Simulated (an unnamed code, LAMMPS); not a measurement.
# Liquid mixture of toluene and H2O at 300 K (108 atoms): support functions against a reference, part 3 of 3

Aim: test how closely localised support functions follow the reference on liquid mixture of toluene and H2O at 300 K (108 atoms), and at what cost. A setting counts as converged where the r.m.s. difference of forces stays under 1 % of the r.m.s. force.

unnamed code; Kohn-Sham DFT, PBE+D3(BJ), PAW (set soft_2), plane waves.

The cell: 42 C, 60 H and 6 O. The network of contacts between molecules at the start is that of the classical potential that made the cell. The density was typed from a rule of thumb and may lie off the real one at this temperature. Only the Γ point is sampled, in a cell whose shortest periodic width is 11 Å.

So far. Step 10 (Support functions medium, radius 4.2 Å): Forces differ from the reference by 6.7 meV/Å r.m.s., 0.69 % of their size, within a tolerance of 1 %; the energy by -3.8 meV/atom. It took 95 s and 12 cycles; the reference's time can't be set against it, since the two runs asked for unlike analyses.

## Step 11: Support functions medium, radius 4.72 Å

Level of this step: Kohn-Sham DFT, PBE+D3(BJ), PAW (set soft_2), localised support functions (medium) (unnamed code).

The radius confines each support function; a larger one gives more freedom and more work per atom. Besides, the program derives a nominal cutoff of 464 eV for this run, against the reference's 420.

input.yaml reads:

```yaml
crystal:
  lattice:
    - [10.72759, 0.0, 0.0]
    - [0.0, 10.72759, 0.0]
    - [0.0, 0.0, 10.72759]
  atoms:
    [... the 108 atom lines of step 3 ...]
kpoints:
  mp_grid: { grid: [1, 1, 1] }
hamiltonian:
  xc: pbe
  dispersion: d3bj
scf:
  occupations: { method: fixed }
  eigensolver: { kind: { support_functions: { accuracy: medium, radius: 4.72 } } }
  max_iter: 150
output:
  forces: true
  eigenvalues: true
```

Command:

```
dft run input.yaml --threads 4 --pin off --max-ram 8192MiB --backend cpu --events-out ev --progress --plain --runs-dir out
```

Numbers of over 12 decimals in the logs are rounded to 6 here.

The log of the run:

```text
[...]
Crystal: 108 atoms, lattice volume = 1234.544 Å³
Basis set: ecut = 464 eV, 28113 PW (Γ), exchange–correlation on 160×160×160 points (8 copies of the dense FFT grid, shifted against one another)
Bands: 159, of which v1, the nominal top of the filled ones, is band 132 counted from 1 (131 counted from 0)
Symmetry: 1 space group operations
k-points: 1
[...]
SCF iter   1: F=—  HF=-14933.994802 eV  |F-HF|=—  |Δ(HF+E_count)|=         —  Δρ=1.08e-1  dr2=1.67e2  ethr=1.00e-1
[...]
SCF iter  11: F=—  HF=-14906.510675 eV  |F-HF|=—  |Δ(HF+E_count)|=   5.49e-5  Δρ=1.44e-5  dr2=4.99e-6  ethr=1.04e-8  κ⁻¹=5.7e-6(r=7)
SCF iter  12: F=-14906.510708 eV  HF=-14906.510708 eV  |F-HF|=1.02e-7  |Δ(HF+E_count)|=   3.35e-5  Δρ=8.19e-6  dr2=1.06e-6  ethr=1.89e-9
SCF 1 converged in 12 iterations: F = -14906.510879 eV  dr2 = 1.06e-6
[...]
SCF converged after 12 iterations
[...]
Free energy (F): -14906.510879 eV
[...]
Internal energy: -14906.510879 eV  (E = F + TS)
E sigma→0 (E₀):  -14906.510879 eV
Fermi energy:    -1.346599 eV
[...]
Σ components = -14906.510879   (vs F -14906.510879, Δ=0.00e0)
--- Forces (eV/Å), atoms counted from 1 ---
  atom   1  C      0.36521607     1.96652308     0.10432985
  atom   2  C      1.36014712     3.14575797     3.25355019
  atom   3  C     -0.92542891    -2.18013519    -0.75012569
  atom   4  C     -1.26551663     0.65662744    -0.56016764
[...]
atom 108  H     -0.64485275    -0.68643246     0.44072000
  max |Σ_I F_I| component: 6.63e-4 eV/Å
--- Band table (eV) ---
[...]
```

Wall time 2.4 min (4 threads of Arm Neoverse V2, shared host); peak memory 4.9 GiB.

Keys that differ from the reference: support_functions.accuracy = "medium", support_functions.radius = 4.72 and scf.max_iter = 150.

Forces differ from the reference by 6.7 meV/Å r.m.s., 0.69 % of their size, within a tolerance of 1 %; the energy by -3.8 meV/atom. It took 2.4 min and 12 cycles; the reference's time can't be set against it, since the two runs asked for unlike analyses.

## Step 12: Support functions medium, radius 5.25 Å

The radius confines each support function; a larger one gives more freedom and more work per atom. Besides, the program derives a nominal cutoff of 464 eV for this run, against the reference's 420.

input.yaml, the sections that differ from step 11:

```yaml
scf:
  occupations: { method: fixed }
  eigensolver: { kind: { support_functions: { accuracy: medium, radius: 5.25 } } }
  max_iter: 150
# crystal, kpoints, hamiltonian, output: as in step 11
```

The log of the run:

```text
[...]
Crystal: 108 atoms, lattice volume = 1234.544 Å³
Basis set: ecut = 464 eV, 28113 PW (Γ), exchange–correlation on 160×160×160 points (8 copies of the dense FFT grid, shifted against one another)
Bands: 159, of which v1, the nominal top of the filled ones, is band 132 counted from 1 (131 counted from 0)
Symmetry: 1 space group operations
k-points: 1
[...]
SCF iter   1: F=—  HF=-14934.009537 eV  |F-HF|=—  |Δ(HF+E_count)|=         —  Δρ=1.08e-1  dr2=1.67e2  ethr=1.00e-1
[...]
SCF iter  11: F=—  HF=-14906.510867 eV  |F-HF|=—  |Δ(HF+E_count)|=   1.49e-5  Δρ=1.56e-5  dr2=4.88e-6  ethr=1.06e-8  κ⁻¹=5.3e-6(r=7)
SCF iter  12: F=-14906.510871 eV  HF=-14906.510871 eV  |F-HF|=7.49e-8  |Δ(HF+E_count)|=   4.17e-6  Δρ=8.37e-6  dr2=1.08e-6  ethr=1.85e-9
SCF 1 converged in 12 iterations: F = -14906.510879 eV  dr2 = 1.08e-6
[...]
SCF converged after 12 iterations
[...]
Free energy (F): -14906.510879 eV
[...]
Internal energy: -14906.510879 eV  (E = F + TS)
E sigma→0 (E₀):  -14906.510879 eV
Fermi energy:    -1.346563 eV
[...]
Σ components = -14906.510879   (vs F -14906.510879, Δ=0.00e0)
--- Forces (eV/Å), atoms counted from 1 ---
  atom   1  C      0.36521805     1.96653287     0.10433064
  atom   2  C      1.36014847     3.14575332     3.25351605
  atom   3  C     -0.92540343    -2.18010983    -0.75010696
  atom   4  C     -1.26552367     0.65664234    -0.56018367
[...]
atom 108  H     -0.64482218    -0.68636917     0.44070831
  max |Σ_I F_I| component: 6.54e-4 eV/Å
--- Band table (eV) ---
[...]
```

It took 4 min on 4 threads; peak memory 6.1 GiB.

Keys that differ from the reference: support_functions.accuracy = "medium", support_functions.radius = 5.25 and scf.max_iter = 150.

Forces differ from the reference by 6.7 meV/Å r.m.s., 0.69 % of their size, within a tolerance of 1 %; the energy by -3.8 meV/atom. It took 4 min and 12 cycles; the reference's time can't be set against it, since the two runs asked for unlike analyses.

## Step 13: All settings compared

Each row is set against the plane-wave reference (Kohn-Sham DFT, PBE+D3(BJ), PAW (set soft_2), plane waves; r.m.s. force component 0.963 eV/Å). Energies are set beside the reference only for runs with its functional, potentials and electron count. Times are for 4 threads of Arm Neoverse V2, shared host. The reference's time includes the DOS, ELF, the stress and grids, which some other runs skip.

```csv
run,"Δ force, r.m.s. (meV/Å)",share of r.m.s. force (%),Δ energy (meV/atom),Δ gap (eV),cycles,time,host memory (GiB)
reference,-,-,-,-,9,10 s,1.2
support functions medium,6.70,0.696,-3.79,-1.0e-4,12,60 s,2.9
support functions low,6.81,0.708,-3.79,5.0e-4,11,53 s,2.8
support functions high,6.75,0.702,-3.84,-3.0e-4,16,5 min,7.3
"support functions medium, radius 3.39 Å",6.69,0.695,-3.79,-2.0e-4,12,58 s,2.9
"support functions medium, radius 3.67 Å",6.70,0.696,-3.79,-1.0e-4,12,65 s,3.1
"support functions medium, radius 3.92 Å",6.67,0.693,-3.79,-1.0e-4,12,77 s,3.4
"support functions medium, radius 4.2 Å",6.67,0.693,-3.79,-1.0e-4,12,95 s,3.9
"support functions medium, radius 4.72 Å",6.67,0.693,-3.79,-2.0e-4,12,2.4 min,4.9
"support functions medium, radius 5.25 Å",6.66,0.692,-3.79,-2.0e-4,12,4 min,6.1
```

## Step 14: What the reference run shows

With the settings judged, the reference run is read for its physics.

Neighbours are counted within 1.34 Å (H-C), 1.21 Å (H-O), 1.85 Å (C-C).

Length of the force by element and coordination:

```csv
element,coordination,atoms,mean length of the force (eV/Å),spread,least,most
C,all,42,2.03,1.01,0.0967,4.73
C,3,36,1.95,0.964,0.0967,4.73
C,4,6,2.53,1.10,0.894,4.52
H,all,60,1.03,0.555,0.298,2.56
O,all,6,0.621,0.204,0.200,0.863
```

Löwdin charges by element and coordination (they lack the spilled electrons, 0.032 e an atom on average):

```csv
element,coordination,atoms,mean charge (e),spread,least,most
C,all,42,-0.154,0.145,-0.479,0.0773
C,3,36,-0.102,0.0752,-0.167,0.0773
C,4,6,-0.464,0.0099,-0.479,-0.452
H,all,60,0.235,0.0829,0.167,0.413
O,all,6,-0.702,0.0199,-0.730,-0.671
```

States in the cell by windows of 1 eV, zero at the Fermi level; the larger projections on atomic orbitals stand beside the total:

```csv
from (eV),to (eV),total,C p,H s,O p,C s
-14,-13,12.5,2.8,1.7,0.0,7.7
-13,-12,11.5,2.9,1.4,0.0,7.1
-12,-11,8.7,2.3,1.9,0.0,4.3
-11,-10,3.3,0.9,0.7,0.0,1.6
-10,-9,9.0,4.8,1.3,0.0,2.7
-9,-8,15.0,7.9,2.4,0.0,4.3
-8,-7,8.1,1.1,2.3,4.4,0.1
-7,-6,15.9,6.8,4.3,3.7,0.7
-6,-5,24.6,17.1,5.1,0.1,1.9
-5,-4,28.6,19.0,6.7,1.6,0.7
-4,-3,31.4,19.4,6.5,4.4,0.3
-3,-2,32.3,21.4,6.0,4.2,0.1
-2,-1,12.4,2.8,0.8,8.6,0.0
-1,0,24.8,21.1,0.6,3.0,0.1
0,1,1.8,1.7,0.1,0.0,0.0
1,4,0.0,0.0,0.0,0.0,0.0
4,5,26.0,21.1,2.2,0.1,0.4
```

The curve was stored every 0.10 eV, coarse against its broadening of 0.08 eV, so these counts are rough.

With fixed occupations the program's Fermi level is the highest filled level; weight inside the gap is the broadening of levels at its edges.

Between -20 and -14 eV lie 24 more states.

The levels nearest the highest filled one (over half full), pooled over k-points and spins:

```csv
level less the highest filled one (eV),occupation
-0.445,2
-0.415,2
-0.166,2
-0.118,2
-0.0932,2
0,2
4.13,0
4.25,0
4.29,0
4.33,0
4.40,0
4.41,0
```

Electrostatic potential energy in the ac plane at fractional y = 0.301, with atoms of H and C and O within 0.2 Å of it. With pseudopotentials it is smooth inside the atoms' cores, unlike the true potential.

Values in eV, 13 rows by 16 columns, each cell a mean:
```
  4   4   3  -1 -29 -33 -18   0   3   3   3   4   5   5   5   5
  4   4   2 -14 -19  -6  -7   1   3   3   2   3   4   5   5   4
  4   4   3   2   2   4   4   3   3   3   3   4   4   5   5   4
  4   4   4   4   4   4   3  -3 -10 -16  -3   4   4   4   4   4
 -1 -14   0   4   4   2  -9  -9  -6  -7   0   4   3   0   0   1
 -2  -9   1   4   4   2 -17 -16   2   4   4   4   2 -17 -10  -1
  4   4   4   3   4   4  -2  -5   3   4   4   4   4   3   3   4
  5   4   4   4   4   5   5   4   4   4   4   4   4   4   4   5
  5   5   5   4   2   4   5   5   4   5   5   5   5   5   5   5
  5   5   5   0 -24  -4   4   4   4   4   1  -2   3   4   4   4
  2   5   4 -13 -15   2   4   4   3  -6 -24 -33 -15 -11 -16 -11
 -3   3   3 -15 -14   4   5   4   3   0  -6 -12 -12 -16 -28 -23
  3   4   4   2  -3  -3   3   3   4   4   4   4   4   3   2   2
```
Columns run along a (10.7 Å; values clipped at the 3rd and 97th percentile), rows up along c (10.7 Å). Atoms in or near the plane, at fractional coordinates: H at (0.85, 0.58), H at (0.09, 0.61), H at (0.43, 0.53), H at (0.60, 0.69), C at (0.92, 0.13), C at (0.69, 0.17), O at (0.31, 0.95), H at (0.39, 0.93), H at (0.24, 0.89), H at (0.24, 0.11), H at (0.28, 0.25).

Valence density in the ac plane at fractional y = 0.301, with atoms of H and C and O within 0.2 Å of it. It is the smooth field of the valence electrons, not physical close to the nuclei.

Values in e/Å³, 13 rows by 16 columns, each cell a mean:
```
0.0 0.0 0.0 0.4 3.4 3.9 0.9 0.1 0.0 0.0 0.1 0.0 0.0 0.0 0.0 0.0
0.0 0.0 0.0 0.4 1.1 0.7 0.3 0.1 0.0 0.1 0.1 0.0 0.0 0.0 0.0 0.0
0.0 0.0 0.0 0.0 0.1 0.0 0.0 0.1 0.1 0.1 0.0 0.0 0.0 0.0 0.0 0.0
0.1 0.1 0.0 0.0 0.0 0.0 0.1 0.4 0.8 1.0 0.2 0.0 0.0 0.0 0.0 0.0
0.4 0.8 0.2 0.0 0.1 0.2 0.6 0.8 0.6 0.6 0.2 0.0 0.0 0.3 0.4 0.2
0.5 0.7 0.2 0.0 0.1 0.2 1.1 1.2 0.2 0.0 0.0 0.0 0.1 1.0 1.0 0.4
0.1 0.1 0.0 0.0 0.0 0.1 0.4 0.4 0.1 0.0 0.0 0.0 0.0 0.1 0.2 0.1
0.0 0.0 0.0 0.0 0.1 0.1 0.0 0.0 0.0 0.0 0.0 0.0 0.0 0.0 0.0 0.0
0.0 0.0 0.0 0.1 0.1 0.1 0.0 0.0 0.0 0.0 0.0 0.0 0.0 0.0 0.0 0.0
0.0 0.0 0.1 0.5 1.1 0.2 0.0 0.0 0.0 0.1 0.3 0.4 0.2 0.1 0.1 0.1
0.2 0.0 0.2 1.4 1.4 0.2 0.0 0.0 0.0 0.5 1.5 1.6 1.2 0.9 1.0 0.7
0.5 0.1 0.1 0.7 0.7 0.1 0.0 0.0 0.0 0.3 0.6 0.8 1.0 1.2 1.6 1.4
0.1 0.0 0.0 0.1 0.7 0.7 0.1 0.0 0.0 0.0 0.0 0.1 0.1 0.2 0.2 0.2
```
Columns run along a (10.7 Å), rows up along c (10.7 Å). Atoms in or near the plane, at fractional coordinates: H at (0.85, 0.58), H at (0.09, 0.61), H at (0.43, 0.53), H at (0.60, 0.69), C at (0.92, 0.13), C at (0.69, 0.17), O at (0.31, 0.95), H at (0.39, 0.93), H at (0.24, 0.89), H at (0.24, 0.11), H at (0.28, 0.25).

Mean Löwdin charges: C -0.15, H +0.23, O -0.70 e (they miss 1.3 % of the electrons, so they add up to more than the cell's charge). The largest share in the top eV of filled states is C p (86 % of the projected weight), and in the lowest eV of empty states C p (88 % of the projected weight).

## Step 15: Distances and neighbours

Bonds and neighbours are counted at the geometry of the runs.

Density 0.889 g/cm³, 11.43 Å³ an atom.

Pair distribution functions g(r), in bins of 0.2 Å:

```csv
r (Å),total,H-H,H-C,H-O,C-C,C-O,O-O
0.90,0.62,0.00,0.00,10.05,0.00,0.00,0.00
1.10,3.81,0.00,7.89,6.50,0.00,0.00,0.00
1.30,0.98,0.00,0.00,0.00,6.55,0.00,0.00
1.50,0.81,0.00,0.00,0.00,5.33,0.00,0.00
1.70,0.58,1.78,0.00,0.43,0.00,0.00,0.00
1.90,0.19,0.40,0.00,1.17,0.00,0.00,0.00
2.10,1.32,0.24,2.84,0.33,0.00,0.00,0.00
2.30,0.72,0.85,0.51,0.28,1.50,0.00,0.00
2.50,1.08,1.75,0.21,0.21,2.86,0.00,0.00
2.70,0.83,1.01,0.67,0.74,1.05,0.00,7.35
2.90,0.70,0.92,0.63,0.81,0.42,0.00,9.67
3.10,0.68,0.99,0.62,1.42,0.06,0.00,2.71
3.30,1.14,1.04,1.46,2.05,0.10,1.07,0.00
3.50,1.02,0.85,1.30,1.56,0.13,1.90,0.00
3.70,0.91,1.12,0.86,1.09,0.64,0.71,0.00
3.90,1.08,0.90,1.28,1.17,0.88,0.89,0.00
4.10,0.94,0.77,1.06,1.14,0.82,1.05,1.65
4.30,1.02,1.13,0.97,0.82,1.02,1.05,1.43
4.50,1.00,1.01,1.09,0.68,0.88,0.98,0.00
4.70,1.17,1.01,1.23,1.47,1.28,0.97,1.25
4.90,1.02,1.20,0.92,0.57,0.91,1.78,0.00
5.10,0.97,0.97,0.94,0.68,1.16,1.12,0.00
5.30,0.96,0.89,0.95,1.01,0.99,1.18,1.98
```

Bonds by pair of elements; cutoffs follow the first minimum of g(r), held within bounds set by covalent radii, and pairs that aren't listed don't count as bonded:

```csv
pair A-B,cutoff (Å),bonds,mean length (Å),spread (Å),shortest (Å),B about A,A about B
H-C,1.34,48,1.09,0.031,1.03,0.8,1.14
H-O,1.21,12,1,0,1,0.2,2
C-C,1.85,42,1.41,0.049,1.32,2,2
```

How many atoms have how many bonded neighbours:

```csv
element,mean,1,2,3,4
C,3.14,0,0,36,6
H,1,60,0,0,0
O,2,0,6,0,0
```

Rings of the network by King's shortest-path rule, up to 12 atoms, one path for each pair of neighbours; H, halogens, alkali and alkaline-earth atoms are left out, and the last column divides by all other atoms, bonded or not:

```csv
ring size (atoms),rings,per network atom
6,6,0.125
```

By these cutoffs 86 % of C atoms have 3, all H atoms have 1 and all O atoms have 2 bonded neighbours. All rings counted have 6 atoms.

A closer look about O103, one of the 6 O atoms: 18 atoms, nearest first, numbered in the order of the input, with positions taken from that point.

```csv
atom,x,y,z,distance (Å),bonds,Löwdin charge (e),Fx,Fy,Fz (eV/Å)
O103,0.00,0.00,0.00,0.00,2,-0.71,-0.11,-0.10,0.63
H104,0.30,-0.11,0.95,1.00,1,0.40,-0.67,0.57,-1.16
H105,-0.60,0.80,-0.07,1.00,1,0.40,0.62,-0.51,0.46
H108,-0.73,-1.97,-0.73,2.22,1,0.41,-0.64,-0.67,0.44
O94,-1.33,2.66,-0.06,2.98,2,-0.70,0.34,0.52,0.02
H85,2.48,-1.48,-1.10,3.09,1,0.22,-0.30,0.96,1.78
O106,-1.10,-2.89,-0.70,3.17,2,-0.68,-0.12,0.58,0.43
H27,1.49,2.02,2.03,3.23,1,0.18,0.09,-0.90,1.65
H96,-0.54,3.28,-0.09,3.32,1,0.40,-1.39,-0.63,0.00
H59,-2.01,-2.05,1.88,3.43,1,0.20,-0.30,0.44,-0.15
H107,-1.90,-2.92,-0.11,3.48,1,0.40,0.98,0.46,-0.80
H28,-0.78,1.72,2.95,3.50,1,0.20,-0.57,0.54,-0.75
C19,1.32,1.34,2.96,3.51,3,-0.12,-0.66,1.92,-2.66
C76,2.29,-1.65,-2.11,3.53,4,-0.46,0.38,-1.01,-2.77
H83,1.44,-2.29,-2.29,3.54,1,0.20,-0.96,-0.02,0.39
C20,0.03,1.17,3.37,3.57,3,-0.15,-2.17,-1.14,1.05
H60,-3.26,0.09,1.50,3.59,1,0.19,-0.65,-0.26,0.04
H84,2.17,-0.75,-2.77,3.60,1,0.19,0.22,-0.39,0.96
```

The column of bonds counts only the pairs H-C within 1.34 Å, H-O within 1.21 Å, C-C within 1.85 Å; other neighbours, such as metal atoms beside each other in a compound, aren't counted, and periodic images can show an atom twice.

## Step 16: Outcome

```json
{"free energy per atom": "-138.0195 eV/atom", "pressure": "0.8612 GPa", "r.m.s. force component": "0.9626 eV/Å", "gap (highest filled to lowest empty level)": "4.13 eV", "wall time of the 10 DFT runs": "18 min"}
```

What this shows: Against plane waves at 420 eV, the forces differ by 6.7 meV/Å (0.70 %) with support functions medium. At 108 atoms the fastest of the runs at a preset level, support functions low, takes roughly 5.3 times the time of plane waves (whose run also made extra analyses, so the like-for-like ratio is larger), in 11 SCF cycles against 9. Differences between support functions and plane waves include what basis error the plane-wave run still has. The force difference hardly changes among these support-function runs, which points to the basis of the plane-wave reference as its main source. As the radius goes from 3.39 to 5.25 Å, the force difference goes from 6.7 to 6.7 meV/Å, and the time from 58 s to 4 min.

The highest filled and lowest empty levels differ by 4.13 eV (at Γ alone); a semilocal functional tends to put such gaps too low. In a disordered cell it changes from sample to sample and from frame to frame. With the cutoffs above, 86 % of C atoms have 3, all H atoms have 1 and all O atoms have 2 bonded neighbours.

Caveats: The force components of 0.96 eV/Å r.m.s. hold both thermal displacement and the mismatch between the potential that made the cell and DFT, above all in bond lengths inside molecules. The pressure of a single frame lacks the kinetic term.

[Logs are printed without paths, hosts, clocks, repeated set-up lines and the standing remarks that a program may print on its own settings, such as how far it seeks lower states.]

[Hosts, paths, dates, database ids (printed as entryN), source tags and the programs' standing remarks are cut or masked in the printed files.]
